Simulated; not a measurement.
**Pt(111) with 4 layers of random Pt-Ru, 2x2: scattering by chemical disorder**

Aim: the residual resistivity of a random alloy, from Pt(111) with 4 layers of random Pt-Ru, 2x2 and longer regions.

Program: an electronic-structure code. Level of theory: plane-wave DFT, PBE, PAW files; ballistic transport by layer matching (Landauer), zero bias; PAW set soft_1. Results are calculated unless marked as measured.

**1. The structure**

The cell holds 40 atoms: 32 Pt and 8 Ru. Its edges and angles: a = 5.546 Å, b = 5.546 Å, c = 22.699 Å, α = 93.5°, β = 86.5°, γ = 120.0°. It derives from Pt. Regions: lead, 24 atoms (24 Pt); scattering region, 16 atoms (8 Ru and 8 Pt). The structure is stacked along c, and the current runs across the ab planes.

**2. With 4 alloy layers**

In 4 layers a share of 0.5 of the sites is given to Ru at random. The layers about the cell's end stay perfect and serve as the lead. Disorder leaves little or no symmetry, which makes such runs dear. Energies from -0.05 to 0.05 eV in steps of 0.05 eV are too few for the program's thermal sum, so it prints no conductance; for a metal the transmission near the Fermi level serves, at a fraction of the cost.

File input.yaml:

```yaml
crystal:
  lattice:
    - [5.5462627489, 0.0, 0.0]
    - [-2.7731313745, 4.8032044366, 0.0]
    - [1.3865656872, -0.8005340728, 22.6425228571]
  atoms:
    - { symbol: Pt, position: [0.9916666667, 0.0083333333, 0.05] }
    - { symbol: Pt, position: [0.9916666667, 0.5083333333, 0.05] }
    - { symbol: Pt, position: [0.4916666667, 0.0083333333, 0.05] }
    - { symbol: Pt, position: [0.4916666667, 0.5083333333, 0.05] }
    - { symbol: Pt, position: [0.1416666667, 0.3583333333, 0.15] }
    - { symbol: Pt, position: [0.1416666667, 0.8583333333, 0.15] }
    - { symbol: Pt, position: [0.6416666667, 0.3583333333, 0.15] }
    - { symbol: Pt, position: [0.6416666667, 0.8583333333, 0.15] }
    - { symbol: Pt, position: [0.2916666667, 0.2083333333, 0.25] }
    - { symbol: Pt, position: [0.2916666667, 0.7083333333, 0.25] }
    - { symbol: Pt, position: [0.7916666667, 0.2083333333, 0.25] }
    - { symbol: Pt, position: [0.7916666667, 0.7083333333, 0.25] }
    - { symbol: Ru, position: [0.9416666667, 0.0583333333, 0.35] }
    - { symbol: Pt, position: [0.9416666667, 0.5583333333, 0.35] }
    - { symbol: Pt, position: [0.4416666667, 0.0583333333, 0.35] }
    - { symbol: Pt, position: [0.4416666667, 0.5583333333, 0.35] }
    - { symbol: Ru, position: [0.0916666667, 0.4083333333, 0.45] }
    - { symbol: Pt, position: [0.0916666667, 0.9083333333, 0.45] }
    - { symbol: Ru, position: [0.5916666667, 0.4083333333, 0.45] }
    - { symbol: Ru, position: [0.5916666667, 0.9083333333, 0.45] }
    - { symbol: Ru, position: [0.2416666667, 0.2583333333, 0.55] }
    - { symbol: Pt, position: [0.2416666667, 0.7583333333, 0.55] }
    - { symbol: Pt, position: [0.7416666667, 0.2583333333, 0.55] }
    - { symbol: Pt, position: [0.7416666667, 0.7583333333, 0.55] }
    - { symbol: Ru, position: [0.8916666667, 0.1083333333, 0.65] }
    - { symbol: Ru, position: [0.8916666667, 0.6083333333, 0.65] }
    - { symbol: Pt, position: [0.3916666667, 0.1083333333, 0.65] }
    - { symbol: Ru, position: [0.3916666667, 0.6083333333, 0.65] }
    - { symbol: Pt, position: [0.0416666667, 0.4583333333, 0.75] }
    - { symbol: Pt, position: [0.0416666667, 0.9583333333, 0.75] }
    - { symbol: Pt, position: [0.5416666667, 0.4583333333, 0.75] }
    - { symbol: Pt, position: [0.5416666667, 0.9583333333, 0.75] }
    - { symbol: Pt, position: [0.1916666667, 0.3083333333, 0.85] }
    - { symbol: Pt, position: [0.1916666667, 0.8083333333, 0.85] }
    - { symbol: Pt, position: [0.6916666667, 0.3083333333, 0.85] }
    - { symbol: Pt, position: [0.6916666667, 0.8083333333, 0.85] }
    - { symbol: Pt, position: [0.8416666667, 0.1583333333, 0.95] }
    - { symbol: Pt, position: [0.8416666667, 0.6583333333, 0.95] }
    - { symbol: Pt, position: [0.3416666667, 0.1583333333, 0.95] }
    - { symbol: Pt, position: [0.3416666667, 0.6583333333, 0.95] }
kpoints:
  mp_grid: { grid: [5, 5, 1] }
hamiltonian:
  xc: pbe
  pseudopotentials: { kind: paw, paw: { folder: soft_1 } }
scf:
  occupations: { method: fermi_dirac, width: 0.1 }
output:
  transmission:
    leads: [[0, 4]]
    kmesh: [10, 10]
    e_range: [-0.05, 0.05]
    de: 0.05
  write_potential: true
  write_density: true
  volumetric_format: npy
```

The run is started by

```sh
$ dft run input.yaml --threads 4 --pin off --max-ram 15360MiB --backend cpu --events-out ev --progress --plain --runs-dir out
```

Numbers of over 12 decimals in the logs are rounded to 6 here.

Output:

```text
Engine: dft, x86_64-unknown-linux-gnu
Pseudopotentials: kind: paw
Pseudopotential: Pt, paw, valence charge 18, recommended cutoff 420 eV (normal), soft_1/Pt.paw
Pseudopotential: Ru, paw, valence charge 16, recommended cutoff 420 eV (normal), soft_1/Ru.paw
Functional definition: PBE
  parameter kappa = 0.804
  parameter beta = 0.066725
  exchange = pbe_x(kappa = kappa, mu = beta*pi^2/3)
  correlation = pbe_c(beta = beta)
Crystal: 40 atoms, lattice volume = 603.193 Å³
Basis set: ecut = 420 eV, 11827 PW (Γ)
Bands: 423, of which v1, the nominal top of the filled ones, is band 352 counted from 1 (351 counted from 0)
Symmetry: 1 space group operations
Space group: P1 (ITA 1), of the structure as read, at distance tolerance 8.4e-5 Å
k-points: 13 of 25 (time reversal used)
Non-local potential: Pt, projectors of the file, l = 0: 3, l = 1: 2, l = 2: 2, l = 3: 1
Non-local potential: Ru, projectors of the file, l = 0: 3, l = 1: 2, l = 2: 2, l = 3: 1
PAW form: soft (Blöchl's): semilocal exchange-correlation on the pseudo side does not see the compensation charge
PAW one-centre angular grid: Pt, 590 points (default); XC on 64 Gauss nodes
PAW one-centre angular grid: Ru, 590 points (default); XC on 64 Gauss nodes
Initial density: superposition of atomic densities (chi_scale 0.1, normalization cell, long waves 98 % of neutral atoms (reshape's long-wave potential 1.98 eV rms, cloud 2.82 Å wide))
Initial wavefunctions: pseudopotential atomic-orbital guess
Functional: x = pbe(κ = 0.804, μ = 0.219515), c = pbe(β = 0.066725)
SCF iter   1: F=—  HF=-447843.462814 eV  |F-HF|=—  |Δ(HF+E_count)|=         —  Δρ=1.23e-1  dr2=1.10e3  ethr=3.10e-3  ⟨swp⟩=4.7  Hψ=16264  notcnv=0  defer=208
preconditioner: auto → Kerker (q_TF=auto, 2.799 Å⁻¹)  [metal: Δε(μ)=0.003 eV  Ē_g=7.558 eV  σ=0.100 eV  W_gap=0.01  n_scr=240 (ndim 8)  ℏωp=29.6 eV  f_vac=0.000  D(μ)=65.30/eV (n_scr^D=862)]
SCF iter   2: F=—  HF=-447826.588766 eV  |F-HF|=—  |Δ(HF+E_count)|=    1.69e1  Δρ=6.39e-2  dr2=3.88e2  ethr=3.10e-3  ⟨swp⟩=2.0  Hψ=8949  notcnv=0  defer=391
SCF iter   3: F=—  HF=-447820.183267 eV  |F-HF|=—  |Δ(HF+E_count)|=    6.41e0  Δρ=1.11e-2  dr2=1.23e1  ethr=3.10e-3  ⟨swp⟩=2.2  Hψ=8019  notcnv=0  defer=391
SCF iter   4: F=—  HF=-447819.947984 eV  |F-HF|=—  |Δ(HF+E_count)|=   2.35e-1  Δρ=4.20e-3  dr2=2.28e0  ethr=1.75e-3  ⟨swp⟩=1.0  Hψ=6331  notcnv=0  defer=391
SCF iter   5: F=—  HF=-447819.929068 eV  |F-HF|=—  |Δ(HF+E_count)|=   1.89e-2  Δρ=1.48e-3  dr2=7.69e-2  ethr=3.24e-4  ⟨swp⟩=1.0  Hψ=5088  notcnv=0  defer=391
SCF iter   6: F=—  HF=-447819.925870 eV  |F-HF|=—  |Δ(HF+E_count)|=   3.20e-3  Δρ=3.33e-4  dr2=7.82e-3  ethr=1.09e-5  ⟨swp⟩=1.0  Hψ=5088  notcnv=0  defer=391
SCF iter   7: F=—  HF=-447819.925673 eV  |F-HF|=—  |Δ(HF+E_count)|=   1.98e-4  Δρ=1.10e-4  dr2=1.63e-4  ethr=1.11e-6  ⟨swp⟩=1.0  Hψ=5088  notcnv=0  defer=391
SCF iter   8: F=—  HF=-447819.925650 eV  |F-HF|=—  |Δ(HF+E_count)|=   2.32e-5  Δρ=3.99e-5  dr2=7.21e-5  ethr=2.31e-8  ⟨swp⟩=2.6  Hψ=6947  notcnv=0  defer=391
SCF iter   9: F=—  HF=-447819.924478 eV  |F-HF|=—  |Δ(HF+E_count)|=   1.17e-3  Δρ=9.13e-6  dr2=1.98e-6  ethr=1.02e-8  ⟨swp⟩=1.0  Hψ=5286  notcnv=0  defer=394
SCF iter  10: F=-447819.924478 eV  HF=-447819.924478 eV  |F-HF|=6.43e-8  |Δ(HF+E_count)|=   1.29e-7  Δρ=1.92e-6  dr2=7.66e-8  ethr=1.42e-11  ⟨swp⟩=8.1  Hψ=17389  notcnv=0
SCF 1 converged in 10 iterations: F = -447819.924478 eV  dr2 = 7.66e-8
  greatest PAW one-centre occupation: 1.000 electrons in one spin orbital (limit 2), on the Pt atom at site 17 (counted from 0), in its partial waves of l = 0
transmission: 220 of 2184 steps passed
transmission: 440 of 2184 steps passed
[...]
transmission: 2184 of 2184 steps passed
SCF converged after 10 iterations
Free energy (F): -447819.924478 eV
Harris-Foulkes:  -447819.924478 eV  (|F-HF|=6.43e-8)
Internal energy: -447817.900789 eV  (E = F + TS)
E sigma→0 (E₀):  -447818.912633 eV
Entropy (-TS):   -2.023689 eV (-50.592 meV/atom)
Fermi energy:    22.896757 eV
--- Per-component energies (eV) ---
  E_band       = -4933.244623
  E_kinetic    = 22763.486967
  E_local      = -57977.147818  (includes V_loc(G=0)·N_el)
  E_nonlocal   = 9827.521724
  E_hartree    = 21653.355139
  E_xc         = -8791.869396
  E_vxc        = -10400.952137  (∫ρ·V_xc dr)
  E_paw        = -331497.053077  (= ΣΔE_a)
  E_vpaw       = -12452.909168  (= ΣTr[D̂ρ^β])
  E_aug_tail   = 0.041121  (compensation charges beyond the density's cutoff)
  E_ewald      = -103796.235447
  E_smearing   = -2.023689  (= −TS)
  E_closure    = -0.000000  (closes the sum)
  Σ components = -447819.924478   (vs F -447819.924478, Δ=0.00e0)
--- Band table (eV; the first three rows and the last of 13) ---
  k-point 0: bands = [... 348 lower, 23.1220, 23.1300, 23.1579, 23.1869, 23.2297, 23.2864, 23.3016, 23.3312, ... 67 higher]
  k-point 1: bands = [... 348 lower, 22.9809, 22.9957, 23.0212, 23.0466, 23.0807, 23.0926, 23.1084, 23.1495, ... 67 higher]
  k-point 2: bands = [... 348 lower, 22.7358, 22.7745, 22.8234, 22.8391, 22.8542, 22.8903, 22.9308, 22.9786, ... 67 higher]
  k-point 12: bands = [... 348 lower, 22.7411, 22.7659, 22.7959, 22.8143, 22.8598, 22.9068, 22.9369, 23.0017, ... 67 higher]
--- Transmission ---
  basis      : 241 plane waves across, 42 finite elements along
  points     : 52, standing for a mesh of 10 x 10
  energies   : 3 from -0.050000 to 0.050000 eV about the Fermi level, 0.050000 eV apart; the leads are filled to 0.000000 eV, and channels, transmission and decay are at 0.000000 eV
  crystal 0  : Pt4, at the sites [0, 4], period 2.2643 Å, over 13.59 Å; its Hamiltonian steps by up to 29.8 meV: too much for a lead, lay more layers or, if its atoms are ordered, name the step of that order
    offset         : up to 0.0000 Å between an atom of the period and one for which it stands
    channels       : 6.930000e0 a spin
    conductance    : none, the energies end too early or step too widely for 300 K: set another output.transmission.e_range or a lower de, or, where they end at an eighth of basis.ecutwfc, a higher one
  junction   : crystal 0 to crystal 0, 0.70 to 21.08 Å
    transmission   : 3.016689e0 a spin
    conductance    : none, the energies end too early or step too widely for 300 K: set another output.transmission.e_range or a lower de, or, where they end at an eighth of basis.ecutwfc, a higher one
```

The job ended after 4.3 min (4 threads of Intel Xeon Platinum 8375C at 2.90GHz (Ice Lake), shared host; peak memory 5.9 GiB; 16 min of CPU time).

In the SCF lines HF is the Harris–Foulkes energy and dr2 the Hartree energy of the density residual, in eV; the loop may stop once dr2 is under the threshold and the program's other checks hold. Hψ counts applications of the Hamiltonian.

This step gave:

- free energy: -447819.9245 eV
- energy at zero smearing: -447818.9126 eV
- Fermi energy: 22.90 eV
- cell area: 26.64 Å²
- transmission per spin nearest the Fermi level: 3.017
- open channels per spin nearest the Fermi level: 6.93
- step of the lead's potential: 29.8 meV

Per spin. Table of transmission, zone mean by energy, zero at the Fermi level:

```
energy (eV)  transmission, zone mean
    -0.0500                     3.18
     0.0000                     3.02
     0.0500                     2.91
```

Per spin. The open channels, zone mean, lead by energy, zero at the Fermi level:

```
energy (eV)  open channels, zone mean, lead
    -0.0500                            7.06
     0.0000                            6.93
     0.0500                            6.27
```

Transmission over k1 and k2. At 0.0000 eV from the Fermi level.

Ten even steps from '_' (1.49) to '@' (4.25):
```
##%%##++##%%##......
--##%%----##**++....
--++==%%__%%--++--::
@@**--..++**..::**@@
@@@@**%%%%++%%%%**@@
@@@@**::..**++..--**
--::--++--%%__%%==++
--....++**##----%%##
##......##%%##++##%%
%%%%----%%%%%%----%%
```
Columns: k1 (b1) from -0.5 to 0.4; rows upwards: k2 (b2) from -0.5 to 0.4.

Open channels over k1 and k2. At 0.0000 eV from the Fermi level.

Values, 10 rows by 10 columns:
```
10.0  8.0  7.0  6.0  7.0  8.0 10.0  4.0  3.0  4.0
 6.0  7.0  8.0  6.0  6.0  8.0  7.0  6.0  3.0  3.0
 6.0  6.0  6.0  9.0  4.0  9.0  7.0  6.0  6.0  4.0
10.0  7.0  6.0  4.0  9.0  9.0  4.0  7.0  7.0 10.0
10.0  8.0  8.0  9.0  9.0  5.0  9.0  9.0  8.0  8.0
10.0 10.0  7.0  7.0  4.0  9.0  9.0  4.0  6.0  7.0
 6.0  4.0  6.0  6.0  7.0  9.0  4.0  9.0  6.0  6.0
 6.0  3.0  3.0  6.0  7.0  8.0  6.0  6.0  8.0  7.0
10.0  4.0  3.0  4.0 10.0  8.0  7.0  6.0  7.0  8.0
10.0 10.0  6.0  6.0 10.0 10.0 10.0  6.0  6.0 10.0
```
Columns: k1 (b1) from -0.5 to 0.4; rows upwards: k2 (b2) from -0.5 to 0.4.

Over the solved energies the transmission per spin lies between 2.91 and 3.18, out of 6.75 channels of the lead on average (up to 7.06). The log calls the step of a lead's potential too much.

**3. With 8 alloy layers**

In 8 layers a share of 0.5 of the sites is given to Ru at random. A fresh draw is used; the growth of the resistance with length is what counts.

System of this step: Pt(111) with 8 layers of random Pt-Ru, 2x2. The cell holds 56 atoms: 40 Pt and 16 Ru. Its edges and angles: a = 5.546 Å, b = 5.546 Å, c = 31.740 Å, α = 87.5°, β = 92.5°, γ = 120.0°. It derives from Pt. Regions: lead, 24 atoms (24 Pt); scattering region, 32 atoms (16 Pt and 16 Ru). The structure is stacked along c, and the current runs across the ab planes.

File input.yaml:

```yaml
crystal:
  lattice:
    - [5.5462627489, 0.0, 0.0]
    - [-2.7731313745, 4.8032044366, 0.0]
    - [-1.3865656872, 0.8005340728, 31.6995319999]
  atoms:
    - { symbol: Pt, position: [0.005952381, 0.994047619, 0.0357142857] }
    - { symbol: Pt, position: [0.005952381, 0.494047619, 0.0357142857] }
    - { symbol: Pt, position: [0.505952381, 0.994047619, 0.0357142857] }
    - { symbol: Pt, position: [0.505952381, 0.494047619, 0.0357142857] }
    - { symbol: Pt, position: [0.1845238095, 0.3154761905, 0.1071428571] }
    - { symbol: Pt, position: [0.1845238095, 0.8154761905, 0.1071428571] }
    - { symbol: Pt, position: [0.6845238095, 0.3154761905, 0.1071428571] }
    - { symbol: Pt, position: [0.6845238095, 0.8154761905, 0.1071428571] }
    - { symbol: Pt, position: [0.3630952381, 0.1369047619, 0.1785714286] }
    - { symbol: Pt, position: [0.3630952381, 0.6369047619, 0.1785714286] }
    - { symbol: Pt, position: [0.8630952381, 0.1369047619, 0.1785714286] }
    - { symbol: Pt, position: [0.8630952381, 0.6369047619, 0.1785714286] }
    - { symbol: Pt, position: [0.0416666667, 0.9583333333, 0.25] }
    - { symbol: Pt, position: [0.0416666667, 0.4583333333, 0.25] }
    - { symbol: Pt, position: [0.5416666667, 0.9583333333, 0.25] }
    - { symbol: Ru, position: [0.5416666667, 0.4583333333, 0.25] }
    - { symbol: Ru, position: [0.2202380952, 0.2797619048, 0.3214285714] }
    - { symbol: Pt, position: [0.2202380952, 0.7797619048, 0.3214285714] }
    - { symbol: Ru, position: [0.7202380952, 0.2797619048, 0.3214285714] }
    - { symbol: Pt, position: [0.7202380952, 0.7797619048, 0.3214285714] }
    - { symbol: Ru, position: [0.3988095238, 0.1011904762, 0.3928571429] }
    - { symbol: Ru, position: [0.3988095238, 0.6011904762, 0.3928571429] }
    - { symbol: Pt, position: [0.8988095238, 0.1011904762, 0.3928571429] }
    - { symbol: Ru, position: [0.8988095238, 0.6011904762, 0.3928571429] }
    - { symbol: Pt, position: [0.0773809524, 0.9226190476, 0.4642857143] }
    - { symbol: Pt, position: [0.0773809524, 0.4226190476, 0.4642857143] }
    - { symbol: Pt, position: [0.5773809524, 0.9226190476, 0.4642857143] }
    - { symbol: Ru, position: [0.5773809524, 0.4226190476, 0.4642857143] }
    - { symbol: Ru, position: [0.255952381, 0.244047619, 0.5357142857] }
    - { symbol: Ru, position: [0.255952381, 0.744047619, 0.5357142857] }
    - { symbol: Ru, position: [0.755952381, 0.244047619, 0.5357142857] }
    - { symbol: Ru, position: [0.755952381, 0.744047619, 0.5357142857] }
    - { symbol: Pt, position: [0.4345238095, 0.0654761905, 0.6071428571] }
    - { symbol: Pt, position: [0.4345238095, 0.5654761905, 0.6071428571] }
    - { symbol: Ru, position: [0.9345238095, 0.0654761905, 0.6071428571] }
    - { symbol: Ru, position: [0.9345238095, 0.5654761905, 0.6071428571] }
    - { symbol: Ru, position: [0.1130952381, 0.8869047619, 0.6785714286] }
    - { symbol: Pt, position: [0.1130952381, 0.3869047619, 0.6785714286] }
    - { symbol: Pt, position: [0.6130952381, 0.8869047619, 0.6785714286] }
    - { symbol: Pt, position: [0.6130952381, 0.3869047619, 0.6785714286] }
    - { symbol: Pt, position: [0.2916666667, 0.2083333333, 0.75] }
    - { symbol: Pt, position: [0.2916666667, 0.7083333333, 0.75] }
    - { symbol: Ru, position: [0.7916666667, 0.2083333333, 0.75] }
    - { symbol: Ru, position: [0.7916666667, 0.7083333333, 0.75] }
    - { symbol: Pt, position: [0.4702380952, 0.0297619048, 0.8214285714] }
    - { symbol: Pt, position: [0.4702380952, 0.5297619048, 0.8214285714] }
    - { symbol: Pt, position: [0.9702380952, 0.0297619048, 0.8214285714] }
    - { symbol: Pt, position: [0.9702380952, 0.5297619048, 0.8214285714] }
    - { symbol: Pt, position: [0.1488095238, 0.8511904762, 0.8928571429] }
    - { symbol: Pt, position: [0.1488095238, 0.3511904762, 0.8928571429] }
    - { symbol: Pt, position: [0.6488095238, 0.8511904762, 0.8928571429] }
    - { symbol: Pt, position: [0.6488095238, 0.3511904762, 0.8928571429] }
    - { symbol: Pt, position: [0.3273809524, 0.1726190476, 0.9642857143] }
    - { symbol: Pt, position: [0.3273809524, 0.6726190476, 0.9642857143] }
    - { symbol: Pt, position: [0.8273809524, 0.1726190476, 0.9642857143] }
    - { symbol: Pt, position: [0.8273809524, 0.6726190476, 0.9642857143] }
kpoints:
  mp_grid: { grid: [5, 5, 1] }
hamiltonian:
  xc: pbe
  pseudopotentials: { kind: paw, paw: { folder: soft_1 } }
scf:
  occupations: { method: fermi_dirac, width: 0.1 }
output:
  transmission:
    leads: [[0, 4]]
    kmesh: [10, 10]
    e_range: [-0.05, 0.05]
    de: 0.05
  write_potential: true
  write_density: true
  volumetric_format: npy
```

Output:

```text
[...]
Crystal: 56 atoms, lattice volume = 844.470 Å³
Basis set: ecut = 420 eV, 16521 PW (Γ)
Bands: 586, of which v1, the nominal top of the filled ones, is band 488 counted from 1 (487 counted from 0)
Symmetry: 1 space group operations
[...]
k-points: 13 of 25 (time reversal used)
[...]
SCF iter   1: F=—  HF=-595083.016358 eV  |F-HF|=—  |Δ(HF+E_count)|=         —  Δρ=1.26e-1  dr2=2.76e3  ethr=3.10e-3  ⟨swp⟩=4.6  Hψ=22044  notcnv=0  defer=230
[...]
SCF iter  11: F=-595046.746804 eV  HF=-595046.746804 eV  |F-HF|=1.49e-8  |Δ(HF+E_count)|=   2.56e-9  Δρ=4.98e-7  dr2=1.62e-8  ethr=9.76e-12  ⟨swp⟩=1.0  Hψ=18916  notcnv=0
SCF 1 converged in 11 iterations: F = -595046.746804 eV  dr2 = 1.62e-8
[...]
transmission: 298 of 2964 steps passed
transmission: 595 of 2964 steps passed
[...]
transmission: 2964 of 2964 steps passed
SCF converged after 11 iterations
Free energy (F): -595046.746804 eV
[...]
Internal energy: -595044.110921 eV  (E = F + TS)
E sigma→0 (E₀):  -595045.428863 eV
Entropy (-TS):   -2.635883 eV (-47.069 meV/atom)
Fermi energy:    22.647200 eV
[...]
--- Band table (eV; the first three rows and the last of 13) ---
  k-point 0: bands = [... 484 lower, 22.9812, 22.9920, 23.0235, 23.0361, 23.0631, 23.0712, 23.0942, 23.1054, ... 94 higher]
  k-point 1: bands = [... 484 lower, 22.7796, 22.7965, 22.8149, 22.8362, 22.8565, 22.8825, 22.9047, 22.9128, ... 94 higher]
  k-point 2: bands = [... 484 lower, 22.4148, 22.4360, 22.4754, 22.5143, 22.5721, 22.6119, 22.6257, 22.6401, ... 94 higher]
  k-point 12: bands = [... 484 lower, 22.5465, 22.5671, 22.5764, 22.5987, 22.6222, 22.6609, 22.6768, 22.7134, ... 94 higher]
--- Transmission ---
  basis      : 241 plane waves across, 57 finite elements along
  points     : 52, standing for a mesh of 10 x 10
[...]
channels       : 6.890000e0 a spin
[...]
junction   : crystal 0 to crystal 0, 0.70 to 30.13 Å
    transmission   : 2.078696e0 a spin
[...]
```

The job ended after 7.8 min (4 threads; peak memory 9.7 GiB).

This step gave:

```
free energy                                    : -595046.7468 eV
energy at zero smearing                        : -595045.4289 eV
Fermi energy                                   : 22.65 eV
transmission per spin nearest the Fermi level  : 2.079
open channels per spin nearest the Fermi level : 6.89
step of the lead's potential                   : 15.2 meV
```

Per spin. The transmission, zone mean by energy, zero at the Fermi level:

```
energy (eV)  transmission, zone mean
    -0.0500                     2.20
     0.0000                     2.08
     0.0500                     2.10
```

Over the solved energies the transmission per spin lies between 2.08 and 2.20, out of 6.75 channels of the lead on average (up to 7.08).

(Continued in part 2 of 2.)

[Logs are printed without paths, hosts, clocks, repeated set-up lines and the standing remarks that a program may print on its own settings, such as how far it seeks lower states.]

[Hosts, paths, dates, database ids (printed as entryN), source tags and the programs' standing remarks are cut or masked in the printed files.]
